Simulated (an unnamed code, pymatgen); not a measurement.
# Powder indexing, worked

A single-phase powder gives the lines below with X-rays of λ = 0.6887 Å. Its formula is Sn0.95Cl3.

Simulated with pymatgen: kinematic powder X-ray diffraction, neutral independent atoms without anomalous dispersion, Lorentz-polarisation factor of an unpolarised beam without monochromator; no thermal factor. The library's third form-factor coefficient of Sn was corrected from 2.118 to 2.78. Listed are lines of intensity 0.1 or more between 2° and 40°.

```tsv
2θ (°)	I
7.641	100.0
10.814	21.8
15.316	39.1
17.136	52.6
18.786	11.7
21.725	28.1
23.060	27.8
24.326	5.8
25.533	0.2
26.689	9.9
27.800	12.5
28.872	6.9
30.914	4.6
31.890	16.1
32.840	3.4
34.671	12.8
35.556	11.3
36.421	1.6
38.102	9.4
38.919	5.2
39.722	3.5
```

Find the lattice, the cell and the symmetry.

Take 1/d² = (2 sin θ/λ)² for each line. The values are whole multiples N of one number, 0.037438 Å⁻², so the metric is cubic with N = h² + k² + l².

```
2θ (°)  1/d² (Å⁻²)   N       hkl  a = d√N (Å)
 7.641     0.03744   1       100       5.1680
10.814     0.07488   2       110       5.1680
15.316     0.14976   4       200       5.1681
17.136     0.18719   5       210       5.1683
18.786     0.22463   6       211       5.1682
21.725     0.29951   8       220       5.1682
23.060     0.33693   9  221, 300       5.1683
24.326     0.37437  10       310       5.1683
25.533     0.41181  11       311       5.1683
26.689     0.44925  12       222       5.1683
27.800     0.48668  13       320       5.1683
28.872     0.52413  14       321       5.1683
30.914     0.59902  16       400       5.1682
31.890     0.63645  17  410, 322       5.1682
32.840     0.67387  18  411, 330       5.1683
34.671     0.74875  20       420       5.1683
35.556     0.78621  21       421       5.1682
36.421     0.82362  22       332       5.1683
38.102     0.89852  24       422       5.1682
38.919     0.93595  25  430, 500       5.1682
39.722     0.97340  26  431, 510       5.1682
```

Cell: a = 5.1683 Å; volume 138.0 Å³.

In the true structure no condition holds for general hkl: the lattice is primitive. The space group sets no further condition on zones or rows. Absences alone leave P23, Pm-3, P432, P-43m and Pm-3m; intensities must choose among them.

In the model, 1 formula unit of Sn0.95Cl3 fills the cell, 34.5 Å³ a site, density 2.64 g/cm³.

Structure used (Sn₀.₉₅Cl₃, Pm-3m (no. 221)):

```
site  atom  x    y  z  occupancy
  1a    Sn  0    0  0       0.95
  3d    Cl  0  1/2  0          1
```

The structure is made up (other elements in a known structure type) and was relaxed with DFT (r2SCAN) in that symmetry; it need not be stable. For this simulation it was changed by hand, without relaxation: 0.05 of the Sn site 1 is left empty.

Measured cost of the runs behind these results (SnCl3), all on 4 threads of Arm Neoverse V1, shared host:

| program | run | level | atoms | k-mesh | cutoff | wall time |
| --- | --- | --- | --- | --- | --- | --- |
| pymatgen | X-ray powder pattern | – | – | – | – | 1.5 s |
| unnamed code | cell relaxation | r2SCAN | 4 | 5×5×5 | 500 eV | 7.1 s |

[Logs are printed without paths, hosts, clocks, repeated set-up lines and the standing remarks that a program may print on its own settings, such as how far it seeks lower states.]

[A formula made up here can match a known compound.]
